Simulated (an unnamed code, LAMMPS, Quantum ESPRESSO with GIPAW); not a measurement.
# P2Si2Ca6O15: predicting 31P parameters site by site

The model is a phosphosilicate glass of 25 atoms, P2Si2Ca6O15, relaxed by DFT.

```tsv
atom	surroundings	mean bond (Å)
P1	Q0	1.560
P2	Q0	1.562
```

Q: Estimate the NMR parameters of these atoms (PBE; GIPAW shieldings, PAW field gradients).

Shifts follow from reference lines fitted to measured solids with this functional and these files. 31P: δ = (280.8 − σ) / 1.327, zero at 85 % H3PO4, fitted to 6 measured sites in AlPO4, BPO4, CaHPO4·2H2O, GaPO4, Li3PO4 and NH4H2PO4, with a scatter of 0.93 ppm (standard error over the points kept). Those crystals were relaxed in atoms and cell by the unnamed code on the PAW set used for this model (soft_1). The σ that goes into the line is σ_iso plus the shape term of a spherical sample, 7.6 ppm here. No line is used for 43Ca: fewer than four measured compounds were at hand.

σ_iso holds no macroscopic shape term. These nuclei have spin ½ and no quadrupolar coupling.

```tsv
atom	σ_iso (ppm)	span (ppm)	δ_iso (ppm)
P1	267.9	38.4	3.9
P2	271.5	31.4	1.2
```

The shares of structural units belong to this one small cell, cooled at 100 K/ps, and are not those of a real glass. With so few bridging anions this composition lies at or beyond the edge of glass formation, so the cell is a disordered model more than a glass that can be cast. The k mesh (2×2×2, shifted) is coarse and was not converged for this cell. The reference line of 31P has a scatter of 0.93 ppm.

Wall times in the study that this comes from, which may hold more runs than are used here (PBE, Ca6Si2P2O15, 25 atoms, k-mesh 2×2×2), on shared hosts:

| program | run | cutoff | hardware | wall time |
| --- | --- | --- | --- | --- |
| unnamed code | SCF and fields at the nuclei | 420 eV | 4 threads of Arm Neoverse V1 | 11 s |

Each time is that of one step. Some steps read the files of earlier runs, which need not all be listed here.

[Logs are printed without paths, hosts, clocks, repeated set-up lines and the standing remarks that a program may print on its own settings, such as how far it seeks lower states.]

[Hosts, paths, dates, database ids (printed as entryN), source tags and the programs' standing remarks are cut or masked in the printed files.]

[Where a shifted k mesh is named, it is that of the shielding runs; field gradients and relaxations by the unnamed code can have run on the unshifted mesh.]

[This study's Quantum ESPRESSO runs used a patched development version (8.0dev).]
